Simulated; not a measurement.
**Lattice dynamics of NaLiC2 (built on the sites of a database entry of NaC)**

Wanted: phonon frequencies of NaLiC2 (built on the sites of a database entry of NaC) and what follows from them.

Method: DFT PBEsol, scalar-relativistic, plane waves, norm-conserving pseudopotentials.

The structure was built from a prototype and need not be the compound's stable phase.

## (1) Starting point

Symmetry: Imm2, No. 44, orthorhombic system. Conventional cell: a = 3.884 Å, b = 4.994 Å, c = 5.934 Å, α = 90.00°, β = 90.00°, γ = 90.00°. Nearest to Li lie 6 C at 2.42 to 2.53 Å. Nearest to Na lie 6 C at 2.42 to 2.53 Å. Nearest to C lie 1 C at 1.11 Å and 3 Na at 2.42 to 2.53 Å and 3 Li at 2.42 to 2.53 Å. Farther neighbours are not listed.

Coordinates:

```cif
data_structure
_symmetry_space_group_name_H-M 'Imm2'
_symmetry_Int_Tables_number 44
_cell_length_a 3.8840
_cell_length_b 4.9937
_cell_length_c 5.9342
_cell_angle_alpha 90.000
_cell_angle_beta 90.000
_cell_angle_gamma 90.000
_cell_volume 115.10
loop_
_atom_site_label
_atom_site_type_symbol
_atom_site_symmetry_multiplicity
_atom_site_Wyckoff_symbol
_atom_site_fract_x
_atom_site_fract_y
_atom_site_fract_z
_atom_site_occupancy
Li1 Li 2 a 0.00000 0.00000 0.75540 1
Na1 Na 2 a 0.00000 0.00000 0.24460 1
C1 C 4 d 0.50000 0.11140 0.50000 1
```

## (2) Rough relaxation

The start is far from rest, so a relaxation with loose tolerances brings it close first.

The input, input.yaml:

```yaml
crystal:
  lattice:
    - [-1.94199, 2.49683, 2.96711]
    - [1.94199, -2.49683, 2.96711]
    - [1.94199, 2.49683, -2.96711]
  atoms:
    - { symbol: Li, position: [0.7554, 0.7554, 0.0] }
    - { symbol: Na, position: [0.2446, 0.2446, 0.0] }
    - { symbol: C, position: [0.6114, 0.0, 0.6114] }
    - { symbol: C, position: [0.3886, 0.0, 0.3886] }
kpoints:
  mp_grid: { grid: [6, 6, 6] }
hamiltonian:
  xc: pbesol
  pseudopotentials: { kind: nc }
scf:
  occupations: { method: gaussian, width: 0.1 }
output:
  forces: true
  stress: true
  eigenvalues: true
relax:
  adjacent_minimum: "off"
  f_tol: 0.05
  max_steps: 80
  cell: { stress_tol: 0.5 }
```

On the command line:

```console
> dft run input.yaml --threads 4 --pin off --max-ram 7168MiB --backend cpu --events-out ev --progress --plain --runs-dir out
```

Numbers of over 12 decimals in the logs are rounded to 6 here.

Output:

```text
The last accepted step is kept in <dir> (removed where the run ends without a failure and the disk answers)
Engine: dft, x86_64-unknown-linux-gnu
Pseudopotentials: kind: nc
Pseudopotential: Li, nc, valence charge 3, recommended cutoff 1006.821291 eV (normal), Li.nc.paw (PseudoDojo's, or run here from an input of PseudoDojo's: the run reads no file of this project's for it)
[...]
cell:  # Å, volume = 59.8505 Å³
    - [-1.988976, 2.541626, 2.959829]
    - [1.988976, -2.541626, 2.959829]
    - [1.988976, 2.541626, -2.959829]
  atoms:
    - { symbol: Li, position: [0.769722, 0.769722, 7.823264307498132e-18] }
    - { symbol: Na, position: [0.247782, 0.247782, 2.169662496477408e-18] }
    - { symbol: C, position: [0.615317, -0.00875213, 0.624070] }
    - { symbol: C, position: [0.367178, -0.00875213, 0.375930] }
[key lines of the parts left out:]
SCF converged after 4 iterations
Free energy (F): -1762.220685 eV
Fermi energy:    2.713908 eV
P = ⅓ Tr σ = -0.0097 GPa (-0.097 kbar)
```

The job ended after 16 s (4 threads of Intel Xeon 6975P-C (Granite Rapids), shared host; peak memory 0.59 GiB).

Step by step:

| step | energy less that of the first step (eV) | largest force component (eV/Å) | pressure (GPa) | volume (Å³) |
| --- | --- | --- | --- | --- |
| 1 | 0.0000 | 17.8038 | 18.30 | 57.55 |
| 2 | -1.1452 | 0.4610 | 1.10 | 58.28 |
| 3 | -1.1500 | 0.1664 | 0.39 | 59.03 |
| 4 | -1.1532 | 0.0841 | -0.21 | 59.85 |
| 5 | -1.1540 | 0.0762 | -0.05 | 59.81 |
| 6 | -1.1541 | 0.0233 | -0.02 | 59.85 |
| 7* | -1.1544 | 0.0224 | -0.01 | 59.85 |

Relaxation steps marked * repeat the geometry before them on a plane-wave basis chosen anew for their cell, so energy and pressure can jump there.

Forces are held to the 4 operations that the run works with; a distortion that breaks them can't arise in this run.

| conventional cell, symmetrised | before | after | change |
| --- | --- | --- | --- |
| a (Å) | 3.884 | 3.978 | +2.4 % |
| b (Å) | 4.994 | 5.083 | +1.8 % |
| c (Å) | 5.934 | 5.920 | -0.2 % |
| volume (Å³/atom) | 14.39 | 14.96 | +4.0 % |

The atoms that moved most (Å, as changes of fractional coordinates times the final cell):

| atom | dx | dy | dz | length |
| --- | --- | --- | --- | --- |
| Li1 | 0.000 | 0.000 | 0.085 | 0.085 |
| C4 | 0.000 | -0.064 | -0.052 | 0.083 |
| C3 | 0.000 | 0.064 | -0.052 | 0.083 |
| Na2 | 0.000 | 0.000 | 0.019 | 0.019 |

This step gave:

```yaml
pressure: -0.009695 GPa
gap_on_the_k_mesh: 3.338 eV
volume_per_atom: 14.96 Å³
direct_gap_on_mesh: 3.401 eV
```

In this step the volume went from 14.39 to 14.96 Å³/atom.

## (3) Relaxation

Harmonic phonons are second derivatives at a point where the forces vanish, and they are wanted at zero stress, so atoms and cell are relaxed first.

The input, input.yaml:

```yaml
crystal:
  lattice:
    - [-1.9889761314, 2.5416256348, 2.9598293581]
    - [1.9889761314, -2.5416256348, 2.9598293581]
    - [1.9889761314, 2.5416256348, -2.9598293581]
  atoms:
    - { symbol: Li, position: [0.7697222176, 0.7697222176, 0.0] }
    - { symbol: Na, position: [0.2477820391, 0.2477820391, 0.0] }
    - { symbol: C, position: [0.6153174393, -0.0087521283, 0.6240695677] }
    - { symbol: C, position: [0.367178304, -0.0087521283, 0.3759304323] }
kpoints:
  mp_grid: { grid: [6, 6, 6] }
hamiltonian:
  xc: pbesol
  pseudopotentials: { kind: nc }
scf:
  occupations: { method: gaussian, width: 0.02 }
output:
  forces: true
  stress: true
  eigenvalues: true
  write_density: true
  write_potential: true
  elf: true
  volumetric_format: npy
relax:
  adjacent_minimum: "off"
  f_tol: 0.005
  max_steps: 80
  cell: { stress_tol: 0.05 }
```

Output:

```text
[...]
Crystal: 4 atoms, lattice volume = 59.851 Å³
Basis set: ecut = 1197.300995 eV, 5645 PW (Γ), exchange–correlation on 100×100×100 points (8 copies of the dense FFT grid, shifted against one another)
Bands: 14, of which v1, the nominal top of the filled ones, is band 10 counted from 1 (9 counted from 0)
Symmetry: 4 space group operations
[...]
k-points: 46 of 216 (time reversal used)
[...]
SCF iter   1: F=—  HF=-1763.672216 eV  |F-HF|=—  |Δ(HF+E_count)|=         —  Δρ=8.63e-2  dr2=3.80e0  ethr=3.10e-3  ⟨swp⟩=6.2  Hψ=4113  notcnv=0
[...]
SCF iter   7: F=-1762.220685 eV  HF=-1762.220685 eV  |F-HF|=6.62e-9  |Δ(HF+E_count)|=   7.89e-8  Δρ=9.34e-6  dr2=3.63e-8  ethr=5.00e-10  ⟨swp⟩=12.9  Hψ=5296  notcnv=0
SCF 1 converged in 7 iterations: F = -1762.220685 eV  dr2 = 3.63e-8
relax step   1: F+E_penalty+E_count = -1762.22068527 eV  Δ(F+E_penalty+E_count) = +0.000e0 eV  max|allowed force component| = 2.232e-2 eV/Å  Δτ_max = 0.0000 Å  P = -0.010 GPa  Ω = 59.851 Å³  (7 SCF iters, dr2 threshold 1.00e-7 eV, accepted)
Crystal: 4 atoms, lattice volume = 59.868 Å³
Basis set: ecut = 1197.300995 eV, 5653 PW (Γ), exchange–correlation on 100×100×100 points (8 copies of the dense FFT grid, shifted against one another)
[...]
SCF iter   3: F=-1762.220689 eV  HF=-1762.220689 eV  |F-HF|=7.68e-10  |Δ(HF+E_count)|=   9.25e-9  Δρ=9.27e-6  dr2=1.11e-8  ethr=1.56e-10  ⟨swp⟩=9.8  Hψ=4135  notcnv=0
SCF 2 converged in 3 iterations: F = -1762.220689 eV  dr2 = 1.11e-8
relax step   2: F+E_penalty+E_count = -1762.22068930 eV  Δ(F+E_penalty+E_count) = -4.028e-6 eV  max|allowed force component| = 2.916e-3 eV/Å  Δτ_max = 0.0002 Å  P = +0.000 GPa  Ω = 59.868 Å³  energy of the carried Pulay correction = -1.343e-6 eV  (3 SCF iters, dr2 threshold 3.11e-8 eV, accepted)
[...]
SCF iter   1: F=—  HF=-1762.220618 eV  |F-HF|=—  |Δ(HF+E_count)|=         —  Δρ=9.73e-6  dr2=1.11e-8  ethr=2.62e-7  ⟨swp⟩=4.7  Hψ=6236  notcnv=0
eigensolver tolerance schedule: the retry pair's looser diagonalisation over-reported the residual by 4700.12 of it (diagonalisation noise at 0.66 of the residual, at the tolerance the schedule requests for it); recorded, not acted on — ethr = c·dr2/N_el stays at c = 1.0e-1
SCF iter   2: F=—  HF=-1762.220691 eV  |F-HF|=—  |Δ(HF+E_count)|=   7.25e-5  Δρ=4.56e-6  dr2=2.38e-9  ethr=5.56e-11  ⟨swp⟩=2.3  Hψ=1184  notcnv=0
[...]
SCF iter   4: F=-1762.220691 eV  HF=-1762.220691 eV  |F-HF|=1.36e-12  |Δ(HF+E_count)|=  1.50e-11  Δρ=3.35e-7  dr2=7.03e-12  ethr=1.00e-12  ⟨swp⟩=7.7  Hψ=3318  notcnv=0
SCF 3 converged in 4 iterations: F = -1762.220691 eV  dr2 = 7.03e-12
relax step   3: F+E_penalty+E_count = -1762.22069091 eV  Δ(F+E_penalty+E_count) = -1.616e-6 eV  max|allowed force component| = 2.759e-3 eV/Å  Δτ_max = 0.0000 Å  P = +0.001 GPa  Ω = 59.868 Å³  stress off target by 8.62e-3 GPa  SCF on the basis re-selected at this cell (its energy is not comparable with the rows above)  (4 SCF iters)
[...]
SCF converged after 4 iterations
Free energy (F): -1762.220691 eV
[...]
Internal energy: -1762.220691 eV  (E = F + TS)
E sigma→0 (E₀):  -1762.220691 eV
Fermi energy:    2.711655 eV
[...]
--- Forces (eV/Å), atoms counted from 1 ---
  atom   1  Li     0.00000000     0.00000000     0.00012433
  atom   2  Na     0.00000000     0.00000000    -0.00034701
  atom   3  C      0.00000000    -0.00275939     0.00016220
  atom   4  C      0.00000000     0.00275939     0.00016220
  max |Σ_I F_I| component: 1.02e-4 eV/Å
--- Stress (GPa, compression-positive) ---
        0.008243       0.000000       0.000000
        0.000000      -0.008622       0.000000
        0.000000       0.000000       0.001912
  P = ⅓ Tr σ = 0.0005 GPa (0.005 kbar)
--- Band table (eV; the first three rows and the last of 46) ---
  k-point 0: bands = [... 6 lower, -1.4404, -0.6495, 0.3943, 0.4898, 4.9801, 7.0552, 7.4400, 10.1195]
  k-point 1: bands = [... 6 lower, -1.8025, -0.3483, 0.2279, 0.4681, 5.2658, 6.3323, 7.7903, 9.8732]
  k-point 2: bands = [... 6 lower, -2.1457, -0.4613, -0.0473, 0.7898, 4.9278, 5.8733, 8.8905, 10.1564]
  k-point 45: bands = [... 6 lower, -2.3239, -0.9499, 0.0316, 0.4160, 7.2698, 8.0359, 8.0980, 8.8929]
--- Relaxed structure (2 steps of the walk, 2 accepted, 1 SCFs on fresh bases) ---
[...]
cell:  # Å, volume = 59.8683 Å³
    - [-1.989540, 2.541828, 2.959632]
    - [1.989540, -2.541828, 2.959632]
    - [1.989540, 2.541828, -2.959632]
  atoms:
    - { symbol: Li, position: [0.769732, 0.769732, 0.0] }
    - { symbol: Na, position: [0.247757, 0.247757, 1.817495390480169e-18] }
    - { symbol: C, position: [0.615291, -0.00874451, 0.624035] }
    - { symbol: C, position: [0.367220, -0.00874451, 0.375965] }
```

The job ended after 8 s (4 threads; peak memory 0.6 GiB; 27 s of CPU time).

Little changed from the start: no atom moved by 0.005 Å and no cell edge by 0.1 %.

Numbers from this step:

```
pressure           : 5.11e-4 GPa
gap on the k-mesh  : 3.340 eV
volume per atom    : 14.97 Å³
direct gap on mesh : 3.403 eV
```

ELF in the bc plane of the conventional cell at fractional x = 0.000, with atoms of Li and Na and C within 0.2 Å of it. It is the smooth field of the valence electrons, not physical close to the nuclei.

Ten even steps from '_' (0.01) to '@' (0.98), each cell a mean:
```
__==@@@@**::**%%----%%@@##..
....**@@%%**##%%**##@@%%--..
%%--::####********##%%++..**
@@**__--++++======++==..::@@
%%==____....::::......__..**
..__________________________
____________________________
____________________________
____________________________
::..______________________::
##++..__________________--##
++##--__..::::::::..____**##
**##::..==++++++++++::__++%%
**--..++##********####::..++
__..++%%##++##%%++**%%##::__
__==%%@@**..**%%::--%%@@**..
```
Columns run along b (5.1 Å), rows up along c (5.9 Å), edges of the conventional cell, whose origin can differ from the input's. Atoms in or near the plane, at fractional coordinates: Li at (0.00, 0.77), Na at (0.00, 0.25), C at (0.62, 0.99), C at (0.38, 0.99).

Valence density in the bc plane of the conventional cell at fractional x = 0.000, with atoms of Li and Na and C within 0.2 Å of it. It is the smooth field of the valence electrons, not physical close to the nuclei.

Values in e/Å³, 16 rows by 14 columns, each cell a mean:
```
 0  0  0  1  2  1  2  2  2  1  1  0  0  0
 0  0  0  0  1  1  1  1  1  1  1  0  0  0
 3  0  0  0  0  0  0  0  0  0  0  0  0  2
12  2  0  0  0  0  0  0  0  0  0  0  0  6
 3  0  0  0  0  0  0  0  0  0  0  0  0  1
 0  0  0  0  0  0  0  0  0  0  0  0  0  0
 0  0  0  0  0  0  0  0  0  0  0  0  0  0
 0  0  0  0  0  0  0  0  0  0  0  0  0  0
 0  0  0  0  0  0  0  0  0  0  0  0  0  0
 0  0  0  0  0  0  0  0  0  0  0  0  0  0
 6  1  0  0  0  0  0  0  0  0  0  0  0  4
16  6  0  0  0  0  0  0  0  0  0  0  2 13
13  4  0  0  0  0  0  0  0  0  0  0  1 10
 2  1  0  0  0  0  0  0  0  0  0  0  0  1
 0  0  0  0  1  1  1  1  1  1  1  0  0  0
 0  0  0  1  2  1  2  2  2  1  1  0  0  0
```
Columns run along b (5.1 Å), rows up along c (5.9 Å), edges of the conventional cell, whose origin can differ from the input's. Atoms in or near the plane, at fractional coordinates: Li at (0.00, 0.77), Na at (0.00, 0.25), C at (0.62, 0.99), C at (0.38, 0.99).

Electrostatic potential energy in the bc plane of the conventional cell at fractional x = 0.000, with atoms of Li and Na and C within 0.2 Å of it. With pseudopotentials it is smooth inside the atoms' cores, unlike the true potential.

Ten even steps from '_' (-58 eV) to '@' (6 eV), each cell a mean:
```
@@@@@@%%--__::++__..**@@@@@@
%%@@@@@@##**##%%****%%@@@@%%
++##@@@@@@@@@@@@@@@@@@@@%%**
--**%%@@@@@@@@@@@@@@@@@@%%++
**##@@@@@@@@@@@@@@@@@@@@%%**
%%@@@@@@@@@@@@@@@@@@@@@@@@%%
@@@@@@@@@@@@@@@@@@@@@@@@@@@@
@@@@@@@@@@@@@@@@@@@@@@@@@@@@
@@@@@@@@@@@@@@@@@@@@@@@@@@@@
%%@@@@@@@@@@@@@@@@@@@@@@@@%%
==##@@@@@@@@@@@@@@@@@@@@%%++
__==%%@@@@@@@@@@@@@@@@@@##..
__++%%@@@@@@@@@@@@@@@@@@##::
**%%@@@@@@@@@@@@@@@@@@@@%%##
@@@@@@@@##++**##++++%%@@@@@@
@@@@@@%%::__::==____**@@@@@@
```
Columns run along b (5.1 Å; values clipped at the 3rd and 97th percentile), rows up along c (5.9 Å), edges of the conventional cell, whose origin can differ from the input's. Atoms in or near the plane, at fractional coordinates: Li at (0.00, 0.77), Na at (0.00, 0.25), C at (0.62, 0.99), C at (0.38, 0.99).

In this step the volume went from 14.96 to 14.97 Å³/atom.

## (4) Relaxing to small forces for the phonons

Phonons need a cell at rest on their own settings, so the relaxation is repeated with tight tolerances on forces and stress, using the mesh and the filling of the phonon run that follows.

The input, input.yaml:

```yaml
crystal:
  lattice:
    - [-1.98953997, 2.5418280793, 2.9596322977]
    - [1.98953997, -2.5418280793, 2.9596322977]
    - [1.98953997, 2.5418280793, -2.9596322977]
  atoms:
    - { symbol: Li, position: [0.7697323342, 0.7697323342, 0.0] }
    - { symbol: Na, position: [0.2477566937, 0.2477566937, 0.0] }
    - { symbol: C, position: [0.6152909815, -0.0087445139, 0.6240354954] }
    - { symbol: C, position: [0.3672199907, -0.0087445139, 0.3759645046] }
kpoints:
  mp_grid: { grid: [8, 8, 8] }
hamiltonian:
  xc: pbesol
  pseudopotentials: { kind: nc }
scf:
  occupations: { method: fixed }
output:
  forces: true
  stress: true
  eigenvalues: true
relax:
  adjacent_minimum: "off"
  f_tol: 0.001
  max_steps: 60
  cell: { stress_tol: 0.01 }
```

Output:

```text
[...]
Crystal: 4 atoms, lattice volume = 59.868 Å³
Basis set: ecut = 1197.300995 eV, 5653 PW (Γ), exchange–correlation on 100×100×100 points (8 copies of the dense FFT grid, shifted against one another)
Bands: 14, of which v1, the nominal top of the filled ones, is band 10 counted from 1 (9 counted from 0)
Symmetry: 4 space group operations
[...]
--- Relaxed structure (2 steps of the walk, 2 accepted, 1 SCFs on fresh bases) ---
[...]
cell:  # Å, volume = 59.8733 Å³
    - [-1.989732, 2.541780, 2.959654]
    - [1.989732, -2.541780, 2.959654]
    - [1.989732, 2.541780, -2.959654]
  atoms:
    - { symbol: Li, position: [0.769727, 0.769727, 0.0] }
    - { symbol: Na, position: [0.247760, 0.247760, 0.0] }
    - { symbol: C, position: [0.615291, -0.00874338, 0.624035] }
    - { symbol: C, position: [0.367222, -0.00874338, 0.375965] }
[key lines of the parts left out:]
SCF converged after 5 iterations
Free energy (F): -1762.220692 eV
Fermi energy:    1.058425 eV
P = ⅓ Tr σ = 0.0009 GPa (0.009 kbar)
```

Run time: 13 s. Hardware: 4 threads; peak memory 0.72 GiB.

Little changed from the start: no atom moved by 0.005 Å and no cell edge by 0.1 %.

This step gave:

* pressure: 8.75e-4 GPa
* gap on the k-mesh: 3.323 eV

The largest force component left is 0.36 meV/Å and the pressure is 0.001 GPa, within the tolerances set. The cell now holds 14.97 Å³/atom.

(Part 1 of 2 ends here.)

[Logs are printed without paths, hosts, clocks, repeated set-up lines and the standing remarks that a program may print on its own settings, such as how far it seeks lower states.]

[Hosts, paths, dates, database ids (printed as entryN), source tags and the programs' standing remarks are cut or masked in the printed files.]
